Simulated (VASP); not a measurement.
# Shear deformation potential and valley populations of 3C-SiC under biaxial (001) strain

## What is wanted

Films of 3C-SiC grown on silicon usually carry in-plane stress. The gap is indirect, with the conduction valleys at or very near the X points. Stress in the (001) plane separates the valley on the film normal, z, from the two in the plane, x and y. Each valley is heavier along its own axis than across it, so moving electrons between valleys changes the in-plane resistance. A device model needs the deformation potential that sets the splitting, the strain range over which it holds, and the valley shares at a realistic stress, here chosen as 0.2 GPa of tension at 300 K.

## Model

To first order in strain, a valley with axis $\hat a_i$ shifts by (Herring and Vogt)

$$\Delta E_i=\Xi_d\,\mathrm{Tr}\,\varepsilon+\Xi_u\,\hat a_i\cdot\varepsilon\cdot\hat a_i .$$

For strain $\varepsilon_\perp$ along the normal $\hat n=[001]$ and $\varepsilon_\parallel$ in the plane,

$$\hat a_i\cdot\varepsilon\cdot\hat a_i=\varepsilon_\parallel+(\varepsilon_\perp-\varepsilon_\parallel)(\hat a_i\cdot\hat n)^2 ,$$

where the last factor is 1 for z and 0 for x and y. The trace term and the valence-band top, from which both energies are measured, cancel in the difference:

$$S\equiv E(z)-E(x)=\Xi_u\,\delta,\qquad \delta=\varepsilon_\perp-\varepsilon_\parallel .$$

The first neglected term is of order $\delta^2$. In a least-squares line through the origin it enters the slope multiplied by $\sum\delta^3$, which nearly vanishes when the strains come in pairs of opposite sign. A cubic term would remain.

| quantity | symbol | value | unit | origin |
| --- | --- | --- | --- | --- |
| strain along the normal [001] of the case to be predicted | $\varepsilon_\perp^*$ | −1.447 | % | computed [1] |
| imposed in-plane strain of the case to be predicted | $\varepsilon_\parallel^*$ | 2 | % | imposed in the run |
| mean in-plane stress, tension positive | $\sigma^*$ | 8.31 | GPa | computed [1] |
| temperature | $T$ | 300 | K | chosen condition |
| process stress of the same kind, tension positive | $\sigma_c$ | 0.2 | GPa | chosen condition |

[1] Computed: VASP 6.6.1, plane waves and PAW, LDA, atoms relaxed at each strain.

Constants: $k_B$ = 8.6173×10⁻⁵ eV/K.

## Deformation potential

Each valley energy below is the minimum of a parabola through the three lowest of six points on the outer part of the line from Γ to X, or the value at X where the band falls all the way.

Biaxial (001) series: valley energies above the valence top at Γ; δ = ε⊥ − ε∥; S = E(z) − E(x) (computed: VASP 6.6.1, plane waves and PAW, HSE06, no spin-orbit coupling, on cells and atoms relaxed with LDA; strains from the relaxation):

| ε∥ (%) | ε⊥ (%) | E(z) (eV) | E(x) (eV) | δ (%) | S (eV) | δ² | δ·S |
| --- | --- | --- | --- | --- | --- | --- | --- |
| −1.0 | 0.699 | 2.3046 | 2.1406 | 1.699 | 0.1640 | 2.8866 | 0.27864 |
| −0.5 | 0.352 | 2.2739 | 2.1921 | 0.852 | 0.0818 | 0.7259 | 0.06969 |
| 0.5 | −0.354 | 2.1546 | 2.2355 | −0.854 | −0.0809 | 0.7293 | 0.06909 |
| 1.0 | −0.715 | 2.0671 | 2.2287 | −1.715 | −0.1616 | 2.9412 | 0.27714 |
| sum |  |  |  |  |  | 7.2830 | 0.69456 |

The slope is

$$k=\frac{\sum\delta S}{\sum\delta^2}=\frac{0.69456}{7.2830}=0.09537\ \text{eV per \%},$$

and, since 1 % is a strain of 0.01,

$$\Xi_u=100\times0.09537=9.537\ \text{eV}.$$

The outer rows taken singly show what the fit averages out. In-plane compression of 1 % and tension of 1 % give

$$\Xi_u^{(c)}=100\times\frac{0.1640}{1.699}=9.653\ \text{eV},\qquad
\Xi_u^{(t)}=100\times\frac{-0.1616}{-1.715}=9.423\ \text{eV}.$$

The half-percent rows are ordered the same way. The spread is therefore a drift of $S/\delta$ with strain, not scatter.

## Prediction at 2.0 % tension

The withheld case has

$$\delta^*=-1.447-2.000=-3.447\ \% ,$$

$$S^*=\Xi_u\delta^*=\frac{9.537\times(-3.447)}{100}=-0.3287\ \text{eV}.$$

This strain lies well outside the fitted range. Carrying the drift along the straight line through the two single-row values gives

$$\Xi_u(\delta^*)=9.423+0.2300\times\frac{-1.732}{3.414}=9.306\ \text{eV},$$

$$S^{*(2)}=\frac{9.306\times(-3.447)}{100}=-0.3208\ \text{eV}.$$

## From stress to valley shares

The computed stresses at 1 % on either side of rest convert strain to stress.

Rows of the tested kind either side of rest (computed: VASP 6.6.1, plane waves and PAW, LDA, atoms relaxed at each strain):

| imposed strain (%) | δ (%) | σ (GPa, tension +) |
| --- | --- | --- |
| −1.0 | 1.699 | −4.599 |
| 1.0 | −1.715 | 4.300 |

With 1 eV times 1 % equal to 10 meV,

$$\frac{\mathrm dS}{\mathrm d\sigma}=10\times9.537\times\frac{-3.414}{8.899}=-36.6\ \text{meV/GPa}.$$

At the chosen stress,

$$S_c=\frac{-36.6\times0.2000}{1000}=-0.00732\ \text{eV},$$

$$k_BT=8.6173\times10^{-5}\times300=0.02585\ \text{eV}.$$

Tension lowers the z valley. For Boltzmann statistics and equal density-of-states masses, its weight relative to one in-plane valley is

$$e^{-S_c/k_BT}=e^{0.00732/0.02585}=1.327 .$$

With one valley in the z set and two in the other, the z share is

$$f=\frac{1.327}{1.327+2}=0.399,$$

against one third without strain. The effective density of states, counted from the lowered z edge, becomes

$$\frac{N_c'}{N_c}=\frac{1+2/1.327}{3}=0.836$$

of its unstrained value. If the minima lie slightly inside the zone instead of at X, the ratio of one to two between the sets is unchanged, and so are these results.

## Check against the withheld case

| quantity | this estimate | held against | unit | estimate less reference |
| --- | --- | --- | --- | --- |
| valley splitting E(z) − E(x), biaxial strain in the (001) plane, imposed strain 2.0 % | −0.3287 | −0.3207 (a) | eV | −0.0080 (−2.5 %) |
| the same, with the drift of Ξ_u | −0.3208 | −0.3207 (a) | eV | −1.0×10⁻⁴ (−0.0 %) |

(a) Full calculation of the withheld case: VASP 6.6.1, plane waves and PAW, HSE06, no spin-orbit coupling, on cells and atoms relaxed with LDA.

The reference is a full HSE06 calculation, not a measurement. The linear law overstates the size of the splitting by 8.0 meV, or 2.5 %. The drift, obtained without the withheld band energies, removes nearly all of this. What remains is within the rounding of the energies, so the second-order term explains the miss.

The check concerns the strain law alone. Estimate and reference share the functional, the LDA cells and the PAW data sets made for LDA, and the normal strain in $\delta^*$ comes from the relaxed cell of the withheld case.

## Answer and doubt

For small strains, use $\Xi_u=9.5$ eV. At 2 % in-plane tension, include the drift, which gives a splitting of −0.321 eV. At 0.2 GPa of tension, about 40 % of the electrons are in the z valley and 60 % in the other two together.

The drift is negligible at 0.2 GPa, since the withheld case corresponds to 8.31 GPa. The larger doubts are the HSE06 deformation potential and the LDA stiffness, each perhaps 5 % for a covalent solid of this kind. If LDA makes the lattice too stiff, as it often does, the splitting per unit stress is too small in magnitude. An error of 10 % in $S_c$ would move the z share by less than 0.01.

Heavy doping matters more. In a degenerate film the Fermi level, not $k_BT$, sets the scale for repopulation, and the shares must be recalculated with Fermi statistics; the transfer is then smaller than found here.

## What would improve the number

A measured biaxial stiffness would replace the LDA stress conversion. Relaxing the cells with HSE06 would remove the mismatch between geometry and bands. The same strain series also contains runs at −2 %, not used here, which would show whether the drift stays linear under compression. Piezoresistance measured on lightly doped films of known stress would test the repopulation itself, provided the valley mobilities are known.

A neighbouring quantity is the splitting under uniaxial stress along [001]. The law requires the same $\Xi_u$ at small strain. Uniaxial tension and biaxial compression both make $\delta$ positive, but the first expands the volume and the second reduces it. Comparing their drifts would therefore test whether the second-order term comes from the shear strain alone or from its coupling to the volume change, which the biaxial series cannot separate.

Wall times in the study that this comes from, which may hold more runs than are used here (VASP, SiC, 2 atoms, cutoff 600 eV), on shared hosts:

| run | level | k-mesh | hardware | runs | wall time |
| --- | --- | --- | --- | --- | --- |
| cell relaxation | LDA | 12×12×12 | 16 MPI ranks of Intel Xeon 6975P-C (Granite Rapids) | 2 | 1.4 to 3.4 s each |
| relaxation of atoms | LDA | 12×12×12 | 4 MPI ranks of Intel Xeon 6975P-C (Granite Rapids) | 14 | 2 to 6.8 s each |
| SCF and bands | HSE06 | 6×6×6 | 4 MPI ranks of Intel Xeon 6975P-C (Granite Rapids) | 7 | 45 to 96 s each |
| SCF and bands | LDA | 9×9×9 | 4 MPI ranks of Intel Xeon 6975P-C (Granite Rapids) | 6 | 1.8 to 3.4 s each |
| SCF | LDA | 6×6×6 | 4 MPI ranks of Intel Xeon 6975P-C (Granite Rapids) | 6 | 1.2 to 2.2 s each |
